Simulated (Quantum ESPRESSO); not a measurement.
## GeBr2 (invented, fluorite type): band edges, effective masses and transport

Wanted: the gap, valleys, effective masses and constant-relaxation-time transport of GeBr2 (invented, fluorite type).

Calculated with Quantum ESPRESSO 7.5; DFT PBE, scalar-relativistic, plane waves, PseudoDojo norm-conserving pseudopotentials.

## (1) The starting structure

Symmetry: Fm-3m, No. 225, cubic system. The conventional cell has a = 6.461 Å, b = 6.461 Å, c = 6.461 Å, α = 90.00°, β = 90.00°, γ = 90.00°. Nearest to Ge lie 8 Br at 2.80 Å. Nearest to Br lie 4 Ge at 2.80 Å. Farther neighbours and most contacts between anions are not listed.

## (2) A first look on a coarse mesh

A cheap first run: it tells metal from semiconductor and sets the mesh and the occupations of what follows.

probe.in

```
&control
   calculation = 'scf'
   prefix = 'x'
   outdir = './tmp'
   pseudo_dir = './pseudo'
   tprnfor = .true.
   tstress = .true.
   verbosity = 'high'
/
&system
   ibrav = 0
   nat = 3
   ntyp = 2
   ecutwfc = 78.0
   occupations = 'smearing'
   smearing = 'gaussian'
   degauss = 0.01
/
&electrons
   conv_thr = 1.0d-07
   mixing_beta = 0.7
   electron_maxstep = 100
/
ATOMIC_SPECIES
 Ge     72.6300  Ge.upf
 Br     79.9040  Br.upf
CELL_PARAMETERS angstrom
     0.000000000    3.230390000    3.230390000
     3.230390000    0.000000000    3.230390000
     3.230390000    3.230390000    0.000000000
ATOMIC_POSITIONS crystal
 Ge     0.000000000   0.000000000   0.000000000
 Br     0.250000000   0.250000000   0.250000000
 Br     0.750000000   0.750000000   0.750000000
K_POINTS automatic
 6 6 6 0 0 0
```

Launch:

```
$ OMP_NUM_THREADS=1 mpirun -n 4 pw.x -nk 4 -in probe.in > probe.out
```

Output:

```text
Program PWSCF v.7.5

     This program is part of the open-source Quantum ESPRESSO suite
     for quantum simulation of materials; please cite
         "P. Giannozzi et al., J. Phys.:Condens. Matter 21 395502 (2009);
         "P. Giannozzi et al., J. Phys.:Condens. Matter 29 465901 (2017);
         "P. Giannozzi et al., J. Chem. Phys. 152 154105 (2020);
     in publications or presentations arising from this work. More details at

     Message from routine setup:
     using ibrav=0 with symmetry is DISCOURAGED, use correct ibrav instead

     G-vector sticks info
     --------------------
     sticks:   dense  smooth     PW     G-vecs:    dense   smooth      PW
     Sum        1615    1615    451                42255    42255    6423

     Using Slab Decomposition

     bravais-lattice index     =            0
     lattice parameter (alat)  =       8.6331  a.u.
     unit-cell volume          =     454.9791 (a.u.)^3
     number of atoms/cell      =            3
     number of atomic types    =            2
     number of electrons       =        28.00
     number of Kohn-Sham states=           18
     kinetic-energy cutoff     =      78.0000  Ry
     charge density cutoff     =     312.0000  Ry
     scf convergence threshold =      1.0E-07
     mixing beta               =       0.7000
     number of iterations used =            8  plain     mixing
     Exchange-correlation= PBE
                           (   1   4   3   4   0   0   0)

     celldm(1)=   8.633141  celldm(2)=   0.000000  celldm(3)=   0.000000
     celldm(4)=   0.000000  celldm(5)=   0.000000  celldm(6)=   0.000000

     crystal axes: (cart. coord. in units of alat)
               a(1) = (   0.000000   0.707107   0.707107 )
               a(2) = (   0.707107   0.000000   0.707107 )
               a(3) = (   0.707107   0.707107   0.000000 )

     reciprocal axes: (cart. coord. in units 2 pi/alat)
               b(1) = ( -0.707107  0.707107  0.707107 )
               b(2) = (  0.707107 -0.707107  0.707107 )
               b(3) = (  0.707107  0.707107 -0.707107 )

     PseudoPot. # 1 for Ge read from file:
     ./pseudo/Ge.upf
     Pseudo is Norm-conserving + core correction, Zval = 14.0
     Using radial grid of 1560 points,  6 beta functions with:
                l(1) =   0
                l(2) =   0
                l(3) =   1
                l(4) =   1
                l(5) =   2
                l(6) =   2

     PseudoPot. # 2 for Br read from file:
     ./pseudo/Br.upf
     Pseudo is Norm-conserving + core correction, Zval =  7.0
     Using radial grid of 1098 points,  6 beta functions with:
                l(1) =   0
                l(2) =   0
                l(3) =   1
                l(4) =   1
                l(5) =   2
                l(6) =   2

     atomic species   valence    mass     pseudopotential
     Ge               14.00    72.63000     Ge( 1.00)
     Br                7.00    79.90400     Br( 1.00)

     48 Sym. Ops., with inversion, found

                                    s                        frac. trans.

      isym =  1     identity

 cryst.   s( 1) = (     1          0          0      )
                  (     0          1          0      )
                  (     0          0          1      )

 cart.    s( 1) = (  1.0000000 -0.0000000  0.0000000 )
                  ( -0.0000000  1.0000000  0.0000000 )
                  ( -0.0000000  0.0000000  1.0000000 )

      isym =  2     180 deg rotation - cart. axis [0,0,1]

 cryst.   s( 2) = (     0          1         -1      )
                  (     1          0         -1      )
                  (     0          0         -1      )

 cart.    s( 2) = ( -1.0000000  0.0000000  0.0000000 )
                  (  0.0000000 -1.0000000  0.0000000 )
                  (  0.0000000 -0.0000000  1.0000000 )

      isym =  3     180 deg rotation - cart. axis [0,1,0]

 cryst.   s( 3) = (     0         -1          1      )
                  (     0         -1          0      )
                  (     1         -1          0      )

 cart.    s( 3) = ( -1.0000000 -0.0000000 -0.0000000 )
                  (  0.0000000  1.0000000 -0.0000000 )
                  (  0.0000000  0.0000000 -1.0000000 )

      isym =  4     180 deg rotation - cart. axis [1,0,0]

 cryst.   s( 4) = (    -1          0          0      )
                  (    -1          0          1      )
                  (    -1          1          0      )

 cart.    s( 4) = (  1.0000000  0.0000000 -0.0000000 )
                  ( -0.0000000 -1.0000000 -0.0000000 )
                  ( -0.0000000 -0.0000000 -1.0000000 )

      isym =  5     180 deg rotation - cart. axis [1,1,0]

 cryst.   s( 5) = (    -1          0          1      )
[...]
cart.    s( 5) = ( -0.0000000  1.0000000 -0.0000000 )
[...]
isym =  6     180 deg rotation - cart. axis [1,-1,0]

 cryst.   s( 6) = (     0         -1          0      )
[...]
cart.    s( 6) = (  0.0000000 -1.0000000 -0.0000000 )
[...]
isym =  7      90 deg rotation - cart. axis [0,0,-1]

 cryst.   s( 7) = (     0          1          0      )
[...]
cart.    s( 7) = (  0.0000000  1.0000000  0.0000000 )
[...]
isym =  8      90 deg rotation - cart. axis [0,0,1]

 cryst.   s( 8) = (     1          0         -1      )
[...]
cart.    s( 8) = ( -0.0000000 -1.0000000  0.0000000 )
[...]
isym =  9     180 deg rotation - cart. axis [1,0,1]

 cryst.   s( 9) = (    -1          1          0      )
[...]
cart.    s( 9) = (  0.0000000  0.0000000  1.0000000 )
[...]
isym = 10     180 deg rotation - cart. axis [-1,0,1]

 cryst.   s(10) = (     0          0         -1      )
[...]
cart.    s(10) = ( -0.0000000  0.0000000 -1.0000000 )
[...]
isym = 11      90 deg rotation - cart. axis [0,1,0]

 cryst.   s(11) = (     0          0          1      )
[...]
cart.    s(11) = ( -0.0000000 -0.0000000  1.0000000 )
[...]
isym = 12      90 deg rotation - cart. axis [0,-1,0]

 cryst.   s(12) = (     1         -1          0      )
[...]
cart.    s(12) = (  0.0000000 -0.0000000 -1.0000000 )
[...]
isym = 13     180 deg rotation - cart. axis [0,1,1]

 cryst.   s(13) = (     1          0          0      )
[...]
cart.    s(13) = ( -1.0000000  0.0000000 -0.0000000 )
[...]
12.5248  14.9259

     occupation numbers
     1.0000   1.0000   1.0000   1.0000   1.0000   1.0000   1.0000   1.0000
     1.0000   1.0000   1.0000   1.0000   1.0000   1.0000   0.0000   0.0000
     0.0000   0.0000

          k = 0.2357 0.0000-0.0000 (  5285 PWs)   bands (ev):

[...]
10.1387  14.3183

     occupation numbers
[...]
0.0000   0.0000

          k = 0.3536 0.1179-0.1179 (  5290 PWs)   bands (ev):

[...]
11.0711  15.2477

     occupation numbers
[...]
0.0000   0.0000

          k =-0.2357-0.4714 0.4714 (  5308 PWs)   bands (ev):

[...]
12.0725  14.4476

     occupation numbers
[...]
0.0000   0.0000

          k =-0.1179-0.3536 0.3536 (  5303 PWs)   bands (ev):

[...]
11.9225  14.1575

     occupation numbers
[...]
0.0000   0.0000

          k = 0.0000-0.2357 0.2357 (  5286 PWs)   bands (ev):

[...]
occupation numbers
[...]
k = 0.4714 0.0000-0.0000 (  5293 PWs)   bands (ev):

[...]
occupation numbers
[...]
k =-0.1179-0.5893 0.5893 (  5286 PWs)   bands (ev):

[...]
occupation numbers
[...]
k =-0.0000-0.4714 0.4714 (  5278 PWs)   bands (ev):

[...]
occupation numbers
[...]
k =-0.7071 0.0000 0.0000 (  5346 PWs)   bands (ev):

[...]
12.4682  14.2308

     occupation numbers
[...]
0.0000   0.0000

          k =-0.2357-0.4714 0.7071 (  5287 PWs)   bands (ev):

[...]
12.0113  14.4886

     occupation numbers
[...]
0.0000   0.0000

          k =-0.1179-0.3536 0.5893 (  5292 PWs)   bands (ev):

   -17.0191 -17.0185 -17.0174 -17.0171 -17.0156  -7.3432  -7.3210  -1.1364
     1.9659   3.7320   3.8142   6.3157   6.6146   6.6956  11.0594  11.6126
    11.8291  14.5921

     occupation numbers
     1.0000   1.0000   1.0000   1.0000   1.0000   1.0000   1.0000   1.0000
     1.0000   1.0000   1.0000   1.0000   1.0000   1.0000   0.0000   0.0000
     0.0000   0.0000

          k =-0.7071 0.2357 0.0000 (  5296 PWs)   bands (ev):

   -17.0206 -17.0178 -17.0171 -17.0169 -17.0153  -7.4936  -7.0761  -1.4050
     1.7521   2.9032   5.0373   5.9622   6.9219   7.2406  11.0440  11.2368
    12.1119  15.0745

     occupation numbers
     1.0000   1.0000   1.0000   1.0000   1.0000   1.0000   1.0000   1.0000
     1.0000   1.0000   1.0000   1.0000   1.0000   1.0000   0.0000   0.0000
     0.0000   0.0000

     the Fermi energy is     8.0480 ev

!    total energy              =    -241.60829229 Ry
     estimated scf accuracy    <       0.00000005 Ry
     smearing contrib. (-TS)   =      -0.00000000 Ry
     internal energy E=F+TS    =    -241.60829229 Ry

     The total energy is F=E-TS. E is the sum of the following terms:
     one-electron contribution =     -97.78416482 Ry
     hartree contribution      =      65.58215398 Ry
     xc contribution           =     -64.50604439 Ry
     ewald contribution        =    -144.90023706 Ry

     convergence has been achieved in   6 iterations

     Forces acting on atoms (cartesian axes, Ry/au):

     atom    1 type  1   force =     0.00000000   -0.00000000    0.00000000
     atom    2 type  2   force =     0.00000000   -0.00000000    0.00000000
     atom    3 type  2   force =    -0.00000000    0.00000000   -0.00000000
     The non-local contrib.  to forces
     atom    1 type  1   force =    -0.00000000    0.00000000   -0.00000000
     atom    2 type  2   force =     0.00000000   -0.00000000    0.00000000
     atom    3 type  2   force =    -0.00000000    0.00000000   -0.00000000
     The ionic contribution  to forces
     atom    1 type  1   force =     0.00000000    0.00000000    0.00000000
     atom    2 type  2   force =     0.00000000    0.00000000    0.00000000
     atom    3 type  2   force =    -0.00000000    0.00000000    0.00000000
     The local contribution  to forces
     atom    1 type  1   force =     0.00000000    0.00000000    0.00000000
     atom    2 type  2   force =    -0.00000000   -0.00000000   -0.00000000
     atom    3 type  2   force =    -0.00000000   -0.00000000   -0.00000000
     The core correction contribution to forces
     atom    1 type  1   force =     0.00000000    0.00000000   -0.00000000
     atom    2 type  2   force =    -0.00000000    0.00000000   -0.00000000
     atom    3 type  2   force =     0.00000000   -0.00000000   -0.00000000
     The Hubbard contrib.    to forces
     atom    1 type  1   force =     0.00000000    0.00000000    0.00000000
     atom    2 type  2   force =     0.00000000    0.00000000    0.00000000
     atom    3 type  2   force =     0.00000000    0.00000000    0.00000000
     The SCF correction term to forces
     atom    1 type  1   force =     0.00000000   -0.00000000   -0.00000000
     atom    2 type  2   force =    -0.00000000   -0.00000000   -0.00000000
     atom    3 type  2   force =     0.00000000    0.00000000    0.00000000

     Total force =     0.000000     Total SCF correction =     0.000000

     Computing stress (Cartesian axis) and pressure

          total   stress  (Ry/bohr**3)                   (kbar)     P=      149.96
   0.00101941   0.00000000   0.00000000          149.96        0.00        0.00
   0.00000000   0.00101941   0.00000000            0.00      149.96        0.00
   0.00000000   0.00000000   0.00101941            0.00        0.00      149.96

     kinetic stress (kbar)  32791.84     -0.00      0.00
                               -0.00  32791.84      0.00
                                0.00      0.00  32791.84

     local   stress (kbar)   -864.72     -0.00     -0.00
                               -0.00   -864.72     -0.00
                               -0.00     -0.00   -864.72

     nonloc. stress (kbar) -18347.11      0.00      0.00
                                0.00 -18347.11      0.00
                                0.00      0.00 -18347.11

     hartree stress (kbar)   7068.07     -0.00      0.00
                               -0.00   7068.07     -0.00
                                0.00     -0.00   7068.07

     exc-cor stress (kbar)   6415.05      0.00     -0.00
                                0.00   6415.05     -0.00
                               -0.00     -0.00   6415.05

     corecor stress (kbar) -11296.65     -0.00      0.00
                               -0.00 -11296.65      0.00
                                0.00      0.00 -11296.65

     ewald   stress (kbar) -15616.51      0.00     -0.00
                                0.00 -15616.51      0.00
                               -0.00      0.00 -15616.51

     hubbard stress (kbar)      0.00      0.00      0.00
                                0.00      0.00      0.00
                                0.00      0.00      0.00

     DFT-D   stress (kbar)      0.00      0.00      0.00
[...]
XDM     stress (kbar)      0.00      0.00      0.00
[...]
dft-nl  stress (kbar)      0.00      0.00      0.00
                                0.00      0.00      0.00
                                0.00      0.00      0.00

     TS-vdW  stress (kbar)      0.00      0.00      0.00
                                0.00      0.00      0.00
                                0.00      0.00      0.00

     MDB     stress (kbar)      0.00      0.00      0.00
                                0.00      0.00      0.00
                                0.00      0.00      0.00

     3D-RISM stress (kbar)      0.00      0.00      0.00
                                0.00      0.00      0.00
                                0.00      0.00      0.00

     Writing all to output data dir ./tmp/x.save/ :
     XML data file, charge density, pseudopotentials, collected wavefunctions

   JOB DONE.
```

Wall time 5.8 s (4 MPI ranks of Arm Neoverse V2, shared host); peak memory 0.08 GiB; 23 s of CPU time.

This step gave:

```yaml
free_energy: -3287.2483 eV
energy_per_atom: -1095.7494 eV
volume_per_atom: 22.47 Å³
pressure: 15.00 GPa
gap_on_the_ground_state_mesh: 1.453 eV
```

The cell starts compressed (15.0 GPa), and the mesh shows a gap of 1.45 eV.

(Part 1 of 5 ends here.)

[Launcher and loader lines and one remark on files are left out of these logs.]

[Logs are printed without paths, hosts, clocks, repeated set-up lines and the standing remarks that a program may print on its own settings, such as how far it seeks lower states.]

[Hosts, paths, dates, database ids (printed as entryN), source tags and the programs' standing remarks are cut or masked in the printed files.]
